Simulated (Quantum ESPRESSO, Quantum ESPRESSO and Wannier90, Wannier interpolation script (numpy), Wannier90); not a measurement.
# 1T MnS2 monolayer: anomalous Hall and Nernst conductivities from Wannier functions

Wanted: a Wannier model of 1T MnS2 monolayer with spin–orbit coupling, checked against the run, and its Hall response.

Calculated with Quantum ESPRESSO and Wannier90; PBE with U = 4 eV on Mn, plane waves, spinors with spin–orbit coupling; Wannier interpolation.

This is a report of a sequence of runs, with most program output left out.

## Step 1: Set-up

The cell holds 3 atoms: 1 Mn and 2 S. Cell: a = 3.348 Å, b = 3.348 Å, c = 15.820 Å, α = 90.0°, β = 90.0°, γ = 120.0°. own sheet built from covalent radii, 13 A of vacuum; start for a relaxation. Vacuum lies along c.

 

## Step 2: Coarse relaxation

The built sheet is only a guess, so atoms and in-plane cell are relaxed first, cheaply: no spin–orbit coupling and a coarse mesh. The height of the cell is held.

The input, relax.in:

```
&control
  calculation = 'vc-relax', prefix = 'w', outdir = './tmp', pseudo_dir = './pseudo', forc_conv_thr = 2e-03, etot_conv_thr = 1e-5, nstep = 45
/
&system
  ibrav = 0, nat = 3, ntyp = 2
  ecutwfc = 86
  occupations = 'smearing', smearing = 'fd', degauss = 0.003675
  nspin = 2
  starting_magnetization(1) = 0.400
/
&electrons
  conv_thr = 1e-09, mixing_beta = 0.4, electron_maxstep = 100
/
&ions
/
&cell
  cell_dofree = '2Dxy', press_conv_thr = 2.0
/
CELL_PARAMETERS angstrom
 3.3476800000 0.0000000000 0.0000000000
 -1.6738400000 2.8991760000 0.0000000000
 0.0000000000 0.0000000000 15.8200000000
ATOMIC_SPECIES
 Mn 1.0 Mn.upf
 S 1.0 S.upf
ATOMIC_POSITIONS crystal
 Mn 0.0000000000 0.0000000000 0.5000000000
 S 0.3333333300 0.6666666700 0.5889949700
 S 0.6666666700 0.3333333300 0.4110050300
K_POINTS automatic
 6 6 1 0 0 0
HUBBARD ortho-atomic
 U Mn-3d 4.0
```

On the command line:

```
OMP_NUM_THREADS=1 mpirun -n 4 pw.x -nk 4 -in relax.in > relax.out
```

Wall time 5.1 min (4 MPI ranks of Arm Neoverse V1, shared host); 21 min of CPU time.

Over 10 geometries the lattice constant goes from 3.348 to 3.474 Å and the thickness between the outer atoms from 2.82 to 2.65 Å; the total force ends at 0.0016 eV/Å.

## Step 3: Relaxation

A finer mesh and a tighter force limit finish the relaxation; a new start also renews the basis for the changed cell.

The input, relax.in:

```
&control
  calculation = 'vc-relax', prefix = 'w', outdir = './tmp', pseudo_dir = './pseudo', forc_conv_thr = 4e-04, etot_conv_thr = 1e-5, nstep = 45
/
&system
  ibrav = 0, nat = 3, ntyp = 2
  ecutwfc = 86
  occupations = 'smearing', smearing = 'fd', degauss = 0.003675
  nspin = 2
  starting_magnetization(1) = 0.400
/
&electrons
  conv_thr = 1e-09, mixing_beta = 0.4, electron_maxstep = 100
/
&ions
/
&cell
  cell_dofree = '2Dxy', press_conv_thr = 0.5
/
CELL_PARAMETERS angstrom
 3.4740076585 0.0000000000 0.0000000000
 -1.7370038293 3.0085788852 0.0000000000
 0.0000000000 0.0000000000 15.8200000000
ATOMIC_SPECIES
 Mn 1.0 Mn.upf
 S 1.0 S.upf
ATOMIC_POSITIONS crystal
 Mn -0.0000000000 -0.0000000000 0.5000000000
 S 0.3333333333 0.6666666667 0.5838088898
 S 0.6666666667 0.3333333333 0.4161911102
K_POINTS automatic
 7 7 1 0 0 0
HUBBARD ortho-atomic
 U Mn-3d 4.0
```

Wall time 4.7 min (4 MPI ranks).

Over 10 geometries the lattice constant goes from 3.474 to 3.498 Å and the thickness between the outer atoms from 2.65 to 2.64 Å; the total force ends at 0.0022 eV/Å.

## Step 4: The state with spin–orbit coupling

Anomalous and spin Hall currents need spin–orbit coupling here, so the states are spinors from the start. The run fixes the density and the energy scale for the windows of the Wannier step. With the coupling on, the direction of the moments lowers the symmetry and decides which components may be finite.

Starting order: parallel moments, majority spin along (0.00, 0.00, 1.00).

The input, scf.in:

```
&control
  calculation = 'scf', prefix = 'w', outdir = './tmp', pseudo_dir = './pseudo'
/
&system
  ibrav = 0, nat = 3, ntyp = 2
  ecutwfc = 66
  occupations = 'smearing', smearing = 'mv', degauss = 0.009996
  nbnd = 39
  noncolin = .true., lspinorb = .true.
  starting_magnetization(1) = 0.400, angle1(1) = 0.0000, angle2(1) = 0.0000
/
&electrons
  conv_thr = 1e-09, mixing_beta = 0.4, mixing_mode = 'plain', electron_maxstep = 100
/
CELL_PARAMETERS angstrom
 3.49775480 0.00000000 0.00000000
 -1.74887740 3.02914451 0.00000000
 0.00000000 0.00000000 15.82000000
ATOMIC_SPECIES
 Mn 1.0 Mn.upf
 S 1.0 S.upf
ATOMIC_POSITIONS crystal
 Mn 0.00000000 0.00000000 0.50000000
 S 0.33333333 0.66666667 0.58333986
 S 0.66666667 0.33333333 0.41666014
K_POINTS automatic
 7 7 1 0 0 0
HUBBARD ortho-atomic
 U Mn-3d 4.0
```

On the command line:

```
OMP_NUM_THREADS=1 mpirun -n 4 pw.x -nk 4 -in scf.in > scf.out
```

Run time: 56 s. Hardware: 4 MPI ranks.

Read from the output:

| Quantity | Value |
| --- | --- |
| Fermi energy | -1.258 eV |
| magnetization | 0, 0, 3 μB |
| absolute magnetization | 4.93 μB |

Spin moment in the sphere by atom:

| atom | x (μB) | y (μB) | z (μB) | size |
| --- | --- | --- | --- | --- |
| Mn1 | 0.00 | 0.00 | 3.69 | 3.69 |
| S2 | 0.00 | 0.00 | -0.35 | 0.35 |
| S3 | 0.00 | 0.00 | -0.35 | 0.35 |

The run ends ferromagnetic, in the typed pattern.

## Step 5: States along a path

A path that lies mostly off the mesh serves as the test of the interpolation.

The input, bands.in:

```
&control
  calculation = 'bands', prefix = 'w', outdir = './tmp', pseudo_dir = './pseudo', verbosity = 'low'
/
&system
  ibrav = 0, nat = 3, ntyp = 2
  ecutwfc = 66
  occupations = 'smearing', smearing = 'mv', degauss = 0.009996
  nbnd = 39
  noncolin = .true., lspinorb = .true.
  starting_magnetization(1) = 0.400, angle1(1) = 0.0000, angle2(1) = 0.0000
/
&electrons
  conv_thr = 1e-09, mixing_beta = 0.4, mixing_mode = 'plain', electron_maxstep = 100, diago_full_acc = .true.
/
CELL_PARAMETERS angstrom
 3.49775480 0.00000000 0.00000000
 -1.74887740 3.02914451 0.00000000
 0.00000000 0.00000000 15.82000000
ATOMIC_SPECIES
 Mn 1.0 Mn.upf
 S 1.0 S.upf
ATOMIC_POSITIONS crystal
 Mn 0.00000000 0.00000000 0.50000000
 S 0.33333333 0.66666667 0.58333986
 S 0.66666667 0.33333333 0.41666014
K_POINTS crystal_b
4
 0.00000000 0.00000000 0.00000000 10
 0.50000000 -0.00000000 0.00000000 10
 0.33333333 0.33333333 0.00000000 10
 0.00000000 0.00000000 0.00000000 10
HUBBARD ortho-atomic
 U Mn-3d 4.0
```

On the command line:

```
OMP_NUM_THREADS=1 mpirun -n 4 pw.x -nk 4 -in bands.in > bands.out
```

Elapsed: 2.5 min, on 4 MPI ranks.

## Step 6: Non-self-consistent run

This interface needs every point of a uniform mesh, without symmetry, and many empty states for the outer window.

The input, nscf.in:

```
&control
  calculation = 'nscf', prefix = 'w', outdir = './tmp', pseudo_dir = './pseudo', verbosity = 'low'
/
&system
  ibrav = 0, nat = 3, ntyp = 2
  ecutwfc = 66
  occupations = 'smearing', smearing = 'mv', degauss = 0.009996
  nbnd = 102
  noncolin = .true., lspinorb = .true.
  starting_magnetization(1) = 0.400, angle1(1) = 0.0000, angle2(1) = 0.0000
  nosym = .true., noinv = .true.
/
&electrons
  conv_thr = 1e-09, mixing_beta = 0.4, mixing_mode = 'plain', electron_maxstep = 100, diago_full_acc = .true.
/
CELL_PARAMETERS angstrom
 3.49775480 0.00000000 0.00000000
 -1.74887740 3.02914451 0.00000000
 0.00000000 0.00000000 15.82000000
ATOMIC_SPECIES
 Mn 1.0 Mn.upf
 S 1.0 S.upf
ATOMIC_POSITIONS crystal
 Mn 0.00000000 0.00000000 0.50000000
 S 0.33333333 0.66666667 0.58333986
 S 0.66666667 0.33333333 0.41666014
K_POINTS crystal
25
 0.0000000000 0.0000000000 0.0000000000 0.04000000
 0.0000000000 0.2000000000 0.0000000000 0.04000000
 0.0000000000 0.4000000000 0.0000000000 0.04000000
 ... (the rest of the uniform mesh)
HUBBARD ortho-atomic
 U Mn-3d 4.0
```

On the command line:

```
OMP_NUM_THREADS=1 mpirun -n 4 pw.x -nk 4 -in nscf.in > nscf.out
```

It took 7.5 min on 4 MPI ranks; 30 min of CPU time.

## Step 7: Overlaps, projections and spin matrices

Overlaps between neighbouring points give spreads and the position operator; the spin matrices serve the spin current.

The input, pw2wan.in:

```
&inputpp
  outdir = './tmp', prefix = 'w', seedname = 'w'
  write_mmn = .true., write_amn = .true., write_spn = .true., spn_formatted = .true.
/
```

On the command line:

```
OMP_NUM_THREADS=1 mpirun -n 4 pw2wannier90.x -in pw2wan.in > pw2wannier90.out
```

The job ended after 47 s (4 MPI ranks).

## Step 8: Wannier90

Wannier90 first disentangles the subspace, then fixes the gauge.

The input, w.win:

```
num_wann = 28
num_bands = 94
exclude_bands = 1-8
dis_win_max = 19.69
dis_froz_max = 1.86
dis_num_iter = 200
dis_conv_tol = 1e-7
dis_mix_ratio = 0.8
num_iter = 200
conv_tol = 1e-6
conv_window = 4
num_print_cycles = 50
guiding_centres = true
spinors = true
spn_formatted = true
write_u_matrices = true
begin projections
f=0.000000,0.000000,0.500000:s;d
f=0.333333,0.666667,0.583340:s;p
f=0.666667,0.333333,0.416660:s;p
end projections
begin unit_cell_cart
ang
 3.49775480 0.00000000 0.00000000
 -1.74887740 3.02914451 0.00000000
 0.00000000 0.00000000 15.82000000
end unit_cell_cart
begin atoms_frac
Mn 0.00000000 0.00000000 0.50000000
S 0.33333333 0.66666667 0.58333986
S 0.66666667 0.33333333 0.41666014
end atoms_frac
mp_grid = 5 5 1
begin kpoints
 0.0000000000 0.0000000000 0.0000000000
 0.0000000000 0.2000000000 0.0000000000
 0.0000000000 0.4000000000 0.0000000000
 ... (the rest of the uniform mesh)
end kpoints
```

On the command line:

```
OMP_NUM_THREADS=1 mpirun -n 4 wannier90.x w > wannier90.out
```

Read from the output:

- gauge-invariant spread: 25.92 Å²
- diagonal spread: 0.009930 Å²
- off-diagonal spread: 4.526 Å²
- total spread: 30.46 Å²

## Step 9: Check of the interpolation

Before any sum the model is held against the path.

The input, w.win:

```
(the same file with)
geninterp = true
```

On the command line:

```
OMP_NUM_THREADS=1 postw90.x w > geninterp.out
```

The job ended after 0.59 s (1 MPI rank).

Wannier model against the run's bands. The electronic bands at the labelled points (eV, zero at the Fermi level; # counts the bands kept):

| point | #11 | #12 | #13 | #14 | #15 | #16 | #17 | #18 |
| --- | --- | --- | --- | --- | --- | --- | --- | --- |
| Γ | -0.59 | -0.52 | -0.15 | -0.08 | 1.21 | 1.25 | 2.15 | 2.19 |
| halfway | -1.44 | -1.12 | -0.94 | -0.90 | 0.03 | 1.05 | 2.13 | 2.83 |
| M | -2.17 | -2.13 | -1.87 | -1.77 | 0.67 | 1.00 | 1.94 | 2.74 |
| halfway | -2.27 | -2.17 | -2.09 | -1.84 | 0.36 | 0.62 | 2.40 | 2.63 |
| K | -2.55 | -2.55 | -2.14 | -2.13 | 0.29 | 0.30 | 2.73 | 2.81 |
| halfway | -1.94 | -1.85 | -1.16 | -0.70 | 0.34 | 0.52 | 2.58 | 2.71 |
| Γ | -0.59 | -0.52 | -0.15 | -0.08 | 1.21 | 1.25 | 2.15 | 2.19 |

The same for DFT:

| point | #11 | #12 | #13 | #14 | #15 | #16 | #17 | #18 |
| --- | --- | --- | --- | --- | --- | --- | --- | --- |
| Γ | -0.59 | -0.52 | -0.15 | -0.08 | 1.21 | 1.25 | 2.15 | 2.19 |
| M | -2.18 | -2.14 | -1.89 | -1.77 | 0.67 | 1.00 | 1.94 | 2.75 |
| K | -2.55 | -2.55 | -2.14 | -2.14 | 0.29 | 0.30 | 2.71 | 2.80 |
| Γ | -0.59 | -0.52 | -0.15 | -0.08 | 1.21 | 1.25 | 2.15 | 2.19 |

Numbers from this step:

| Property | Result |
| --- | --- |
| miss along the path near the Fermi energy, r.m.s. | 0.0108 eV |
| miss along the path near the Fermi energy, largest | 0.0443 eV |

## Step 10: Sums over the zone

The Berry curvature peaks sharply where spin–orbit coupling splits states near the Fermi energy, so the sum is repeated on finer meshes, and a temperature smooths the occupation step.

A script takes Wannier90's subspace and gauge as they are, with no iterations of its own, and reads the exact spin matrices. Pairs of states closer than 0.02 eV are damped in the spin and orbital sums (the key broadening serves the optics alone). Meshes are rounded to multiples of the Wannier mesh, and the results are averaged over the point group, which imposes its zeros and equalities. The cell holds 15.8 Å along the normal, vacuum included. Logs give S/cm of that cell; tables and results give the sheet's conductance, and components with a current or field along the normal have no meaning. The axis is that of the majority spin, which the programs print as a positive magnetization.

The input, berry.in:

```
seed = w
model = wannier90
reduce_mesh = true
fermi_energy = -1.22311
temperature = 300
threads = 4
moments = 0.000 0.000 3.686  0.000 -0.000 -0.353  0.000 -0.000 -0.353
meshes = 55 55 1  115 115 1  175 175 1
outer_window = -15.38 19.69
frozen_window = -15.38 1.86
broadening = 0.05
plane = -0.5 -0.5 -0.0  1 0 0  0 1 0
plane_points = 61
filled_bands = 19
```

On the command line:

```
python berry.py berry.in
```

It took 7.5 s on 4 threads; peak memory 0.19 GiB; 16 s of CPU time.

The coarse mesh showed a gap, so the Fermi energy was left as typed; on the dense mesh the bands cross it and the electron count is off, so these sums are not taken as properties.

Numbers from this step:

```
least singular value of the projections            : 0.3888
miss along the path near the Fermi energy, r.m.s.  : 0.0108 eV
miss along the path near the Fermi energy, largest : 0.0443 eV
```

## Step 11: Summary of results

| Quantity | Value |
| --- | --- |
| Hall conductivities | none obtained |

What this shows: No Hall value is taken from this chain: the electron count at the typed Fermi energy is off, as told above.

[Logs and program files are shortened in this print: banners, set-up blocks, solver, clock and traceback lines can be left out without a mark of their own.]

[Logs are printed without paths, hosts, clocks, repeated set-up lines and the standing remarks that a program may print on its own settings, such as how far it seeks lower states.]

[Hosts, paths, dates, database ids (printed as entryN), source tags and the programs' standing remarks are cut or masked in the printed files.]

[Where a cell is said to come from a database of computed structures, the database is the Materials Project.]

[Lattice constants of own cells that a recipe calls measured were typed without a cited source.]

[This study's Quantum ESPRESSO runs used version 7.5.]
